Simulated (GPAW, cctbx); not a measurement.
# Reading charge transfer from structure factors

BeCrAs, P-62m (no. 189), a = 6.1119 Å, b = 6.1119 Å, c = 3.3946 Å, α = 90.00°, β = 90.00°, γ = 120.00°.

| atom | mult. | x | y | z |
| --- | --- | --- | --- | --- |
| As1 | 2 | 2/3 | 1/3 | 0 |
| As2 | 1 | 0 | 0 | 1/2 |
| Cr1 | 3 | 0 | 0.6052 | 1/2 |
| Be1 | 3 | 0 | 0.2640 | 0 |

The start was made by putting kin elements into a known structure type; the compound need not exist, or be stable, in this form.

Absolute values of the static structure factors of the conventional cell from DFT (PBE, GPAW) against free spherical atoms, in electrons:

| hkl | d (Å) | free atoms | crystal |
| --- | --- | --- | --- |
| 100 | 5.293 | 10.10 | 10.05 |
| 001 | 3.395 | 24.09 | 23.68 |
| 110 | 3.056 | 66.28 | 66.16 |
| 101 | 2.857 | 41.64 | 41.78 |
| 200 | 2.647 | 25.60 | 25.26 |
| 111 | 2.271 | 63.03 | 62.58 |
| 201 | 2.087 | 76.42 | 76.05 |
| 210 | 2.001 | 24.53 | 24.18 |
| 300 | 1.764 | 100.08 | 99.50 |
| 211 | 1.724 | 48.07 | 47.88 |

**Question.** Which way does charge move, and which reflections show it best?

Project each element's phase sum on the total phase. |F| rises if density moves to atoms that scatter in phase and falls if it moves to atoms that scatter against it; the rule is for low angles, since changes of shape take over beyond. Where all elements are in phase the terms compete, and the compactness of the donor's and the acceptor's density matters too.

| hkl | As in phase | Cr in phase | Be in phase | change (e) | (%) |
| --- | --- | --- | --- | --- | --- |
| 100 | 0.0 | +0.6 | -0.8 | -0.04 | -0.4 |
| 001 | -1.0 | +3.0 | -3.0 | -0.41 | -1.7 |
| 110 | +2.5 | +0.2 | -2.2 | -0.12 | -0.2 |
| 101 | +2.0 | -0.6 | -0.8 | +0.14 | +0.3 |
| 200 | 0.0 | +1.5 | -1.0 | -0.34 | -1.3 |
| 111 | +0.7 | +2.5 | +0.6 | -0.45 | -0.7 |
| 201 | +2.0 | +1.5 | +1.0 | -0.37 | -0.5 |
| 210 | 0.0 | +1.3 | +1.9 | -0.35 | -1.4 |

Low-angle reflections that set elements apart and change by more than 0.05 e: 001, 110, 101, 200, 111 and 210 (100 hardly moves and tells little). The signs fit a gain of density on As and Be and a loss on Cr, apart from 110. The best witness is 001, -1.7 %, where As enters with -1.0. The real-space density agrees: Voronoi charges As -0.09, Cr +0.15, Be -0.06 e. The shortest bond, As–Be, has Δρ = +0.04 e/Å³ at its midpoint. Limits: a ferromagnetic start is the only order tried, and the real ground state may be antiferromagnetic or insulating.

Run times and hardware (BeCrAs), on shared hosts:

| program | run | level | atoms | k-mesh | cutoff | hardware | wall time |
| --- | --- | --- | --- | --- | --- | --- | --- |
| GPAW | relaxation | PBE, spin-polarised | 9 | 5×4×4 | 570 eV | 4 MPI ranks of Arm Neoverse V2 | 6 min |
| GPAW | SCF and density | PBE, spin-polarised | 9 | 7×5×5 | 450 eV | 4 MPI ranks of Arm Neoverse V2 | 31 s |
| cctbx | structure factors | – | – | – | – | 1 thread of Arm Neoverse V2 | 0.31 s |

Each time is that of one step. Some steps read the files of earlier runs, which need not all be listed here.
